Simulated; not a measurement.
# Quasiparticle gap of Bi2Te3 (quintuple layer), part 2 of 2

Aim: the quasiparticle gap of Bi2Te3 (quintuple layer), starting from PBE.

PBE, then G0W0 on it, plane waves, PAW. Known limits of the many-body steps: not at the basis limit; coarse mesh for a sheet; no spin-orbit coupling.

So far. Step 2 (The PBE band structure): The gap is indirect, with the least direct gap 0.28 eV higher. Step 3 (G0W0 on the 6×6×1 mesh): The gap on the mesh goes from 0.99 eV to 1.41 eV, a correction of +0.42 eV. Between the two edge states, bare exchange in place of the xc potential would open the gap by 4.30 eV, and correlation takes back 3.88 eV. The start differs from the 0.95 eV found before because this mesh misses an edge.

### Step 3. G0W0 on the 6×6×1 mesh (continued)

Level of this step: G0W0 on PBE, plane waves, PAW; PAW set soft_1.

How the two edges are built up, in eV (the quasiparticle level is the starting level plus Σx plus Σc less Vxc):

| run | edge | start | Σx | Σc | Vxc | Z | QP |
| --- | --- | --- | --- | --- | --- | --- | --- |
| G0W0 | valence top | -5.48 | -15.00 | 0.99 | -13.80 | 0.71 | -5.69 |
| G0W0 | conduction bottom | -4.49 | -9.50 | -2.89 | -12.60 | 0.74 | -4.28 |

The mesh misses an edge: the PBE gap is 0.99 eV on it and 0.95 eV over path and its own mesh together. Taking the shift of +0.42 eV as rigid gives 1.37 eV for the zone.

### Step 4. What spin-orbit coupling does to the gap

The many-body steps leave out spin-orbit coupling, so its effect is taken from a two-component run, with twice the bands.

This step: DFT, PBE with spin-orbit coupling, plane waves, PAW; PAW set soft_1.

File input.yaml:

```yaml
crystal:
  lattice:
    - [4.4255494105, 0.0, 0.0]
    - [-2.2127747053, 3.8326382152, 0.0]
    - [0.0, 0.0, 38.3]
  atoms:
    - { symbol: Te, position: [0.0, 0.0, 0.5] }
    - { symbol: Bi, position: [0.3333333333, 0.6666666667, 0.5538264211] }
    - { symbol: Bi, position: [0.6666666667, 0.3333333333, 0.4461735789] }
    - { symbol: Te, position: [0.6666666667, 0.3333333333, 0.5988334388] }
    - { symbol: Te, position: [0.3333333333, 0.6666666667, 0.4011665612] }
  periodic: [true, true, false]
kpoints:
  mp_grid: { grid: [6, 6, 1] }
  band_path:
    path:
      - [0, 0, 0]
      - [0.5, 0, 0]
      - [0.3333333333333, 0.3333333333333, 0]
      - [0, 0, 0]
    npoints: 10
hamiltonian:
  xc: pbe
  pseudopotentials: { kind: paw_fr, paw: { folder: soft_1 } }
scf:
  occupations: { method: fermi_dirac, width: 0.02 }
  n_extra_bands: 10
magnetization:
  noncollinear: true
  spin_orbit: true
output:
  eigenvalues: true
```

Command:

```bash
$ dft run input.yaml --threads 4 --pin off --max-ram 17510MiB --backend cpu --events-out ev --progress --plain --runs-dir out
```

Numbers of over 12 decimals in the logs are rounded to 6 here.

The log of the run:

```text
[...]
non-collinear run that drives no moment, with spin-orbit: no starting moment large enough to seed its density (crystal.atoms[].spin), no starting occupations that ask for one, no magnetisation constraint and no magnetic field, so the semilocal B_xc is pinned to zero
Crystal: 5 atoms, lattice volume = 649.627 Å³
Basis set: ecut = 420 eV, 12783 PW (Γ)
Bands: 88, of which v1, the nominal top of the filled ones, is band 78 counted from 1 (77 counted from 0)
Symmetry: 12 space group operations + 12 with time reversal
[...]
k-points: 7 of 36
Projection manifold: j_resolved (fully-relativistic pseudo-atomic orbitals)
[...]
SCF iter   1: F=—  HF=-45831.720811 eV  |F-HF|=—  |Δ(HF+E_count)|=         —  Δρ=8.89e-3  dr2=1.13e0  dr2_m=0.00e0 (ungated)  ethr=1.49e-3  |M|=0.00e0 ∫|m|=0.00e0 μB  |m|>n=0.0e0 m-floor=0.0e0 τ_xc=0.0e0  β_m=0.30  ⟨swp⟩=1.3  Hψ=2045  notcnv=0
[...]
spin=Noncollinear: Resta preconditioning applied to the charge; magnetization (m_x, m_y, m_z) channels mix plain (no charge-response kernel on spin).
SCF iter   2: F=—  HF=-45831.523781 eV  |F-HF|=—  |Δ(HF+E_count)|=   1.97e-1  Δρ=5.22e-3  dr2=3.10e-1  dr2_m=0.00e0 (ungated)  ethr=1.45e-3  |M|=0.00e0 ∫|m|=0.00e0 μB  |m|>n=0.0e0 m-floor=0.0e0 τ_xc=0.0e0  β_m=0.41  ⟨swp⟩=3.0  Hψ=447  notcnv=0
[...]
SCF iter   9: F=-45831.487687 eV  HF=-45831.487687 eV  |F-HF|=8.37e-9  |Δ(HF+E_count)|=   2.87e-9  Δρ=1.38e-6  dr2=1.40e-8  dr2_m=0.00e0 (ungated)  ethr=1.28e-10  |M|=0.00e0 ∫|m|=0.00e0 μB  |m|>n=0.0e0 m-floor=0.0e0 τ_xc=0.0e0  ⟨swp⟩=13.0  Hψ=1499  notcnv=0
SCF 1 converged in 9 iterations: F = -45831.487687 eV  dr2 = 1.40e-8
[...]
SCF converged after 9 iterations
Magnetization: |M| = 0.0000 μB,  M = (+0.0000, +0.0000, +0.0000) μB
Absolute magnetization: 0.0000 μB (∫|m|)
  site 0: m = (+0.0000, +0.0000, +0.0000) μB, |m| = 0.0000 μB  (R = 1.35 Å)
  site 1: m = (+0.0000, +0.0000, +0.0000) μB, |m| = 0.0000 μB  (R = 1.27 Å)
  site 2: m = (+0.0000, +0.0000, +0.0000) μB, |m| = 0.0000 μB  (R = 1.27 Å)
  site 3: m = (+0.0000, +0.0000, +0.0000) μB, |m| = 0.0000 μB  (R = 1.27 Å)
  site 4: m = (+0.0000, +0.0000, +0.0000) μB, |m| = 0.0000 μB  (R = 1.27 Å)
Free energy (F): -45831.487687 eV
[...]
Internal energy: -45831.487461 eV  (E = F + TS)
E sigma→0 (E₀):  -45831.487574 eV
Entropy (-TS):   -0.000226 eV (-0.045 meV/atom)
Fermi energy:    -5.165713 eV
[...]
--- Band table (eV; the first three rows and the last of 7) ---
  k-point 0: bands = [... 74 lower, -5.5906, -5.5906, -5.3861, -5.3861, -5.0846, -5.0846, -4.1287, -4.1287, ... 6 higher]
  k-point 1: bands = [... 74 lower, -5.5642, -5.5642, -5.2830, -5.2830, -4.4437, -4.4437, -3.8172, -3.8172, ... 6 higher]
  k-point 2: bands = [... 74 lower, -5.8255, -5.8255, -5.5549, -5.5549, -4.1908, -4.1908, -3.1120, -3.1120, ... 6 higher]
  k-point 6: bands = [... 74 lower, -5.7696, -5.7696, -5.7462, -5.7462, -3.6640, -3.6640, -3.2389, -3.2389, ... 6 higher]
```

Wall time 2.2 min (4 threads of Arm Neoverse V1, shared host); peak memory 3.5 GiB; 8.9 min of CPU time.

This step gave:

| Item | Value |
| --- | --- |
| filled bands | 78 |
| gap | 0.1977 eV |
| valence top at | k = (0.200, 0.000, 0.000) |
| conduction bottom at | Γ |
| least direct gap | 0.3015 eV |
| cell height | 38.3 Å |
| thickness between outer atoms | 7.571 Å |
| ionisation potential (top face) | 5.282 eV |
| electron affinity (top face) | 5.085 eV |

The gap by band count is 0.20 eV. The coupling has all but closed it or inverted the bands, so the difference from PBE may be no measure of the shift.

With spin-orbit coupling the PBE gap goes from 0.952 eV to 0.198 eV, a change of −0.755 eV, read at the same corners and edge points and on the mesh. With a gap this narrow beside heavy atoms the coupling is no small change and can invert the bands, so the change can't simply be added to the G0W0 gap.

### Step 5. Results

| Quantity | Value |
| --- | --- |
| PBE gap | 0.95 eV, indirect |
| G0W0 gap on the mesh | 1.41 eV, from k = (0.000, 0.167, 0.000) to k = Γ |
| G0W0 gap over the zone (rigid shift) | 1.37 eV |
| GW settings | 6×6×1 mesh, 773 empty bands, screening to 65 eV, PAW set soft_1 files |
| known limits | not at the basis limit; coarse mesh for a sheet; no spin-orbit coupling |

G0W0 changes the gap by +0.42 eV, from 0.99 eV to 1.41 eV on the mesh: the valence edge shifts by −0.21 eV and the conduction edge by +0.21 eV on the run's own scale; in a sheet such absolute shifts are far from their band limit. Z is 0.71 and 0.74 at the edges, as usual for well-defined quasiparticles. The GW step took 16 min, about 87 times the 11 s of the PBE step. The run is at finite bands, cutoff and mesh; with a second rung (398 bands and 39 eV gave 1.35 eV, 812 bands and 65 eV 1.41 eV), a line in one over the bands estimates the limit at 1.48 eV on this mesh. Where an edge is built on 6p states of lead, bismuth or thallium, scalar-relativistic gaps usually stand too wide, by a few tenths to over one eV. The mesh in the plane is coarse for a sheet; gap and any exciton binding can still move on denser ones. The many-body steps are scalar-relativistic: spin-orbit coupling is not in them.

[Paths, hosts, dates, memory and timing lines, banners, echoed tables and standing remarks are left out of the program output.]

[Logs are printed without paths, hosts, clocks, repeated set-up lines and the standing remarks that a program may print on its own settings, such as how far it seeks lower states.]

[Runs of the session that timed out or met a known fault of the program may be left out.]

[Cells called generated may have been cut or substituted from an entry of the Crystallography Open Database or the Materials Project.]

[Hosts, paths, dates, database ids (printed as entryN), source tags and the programs' standing remarks are cut or masked in the printed files.]
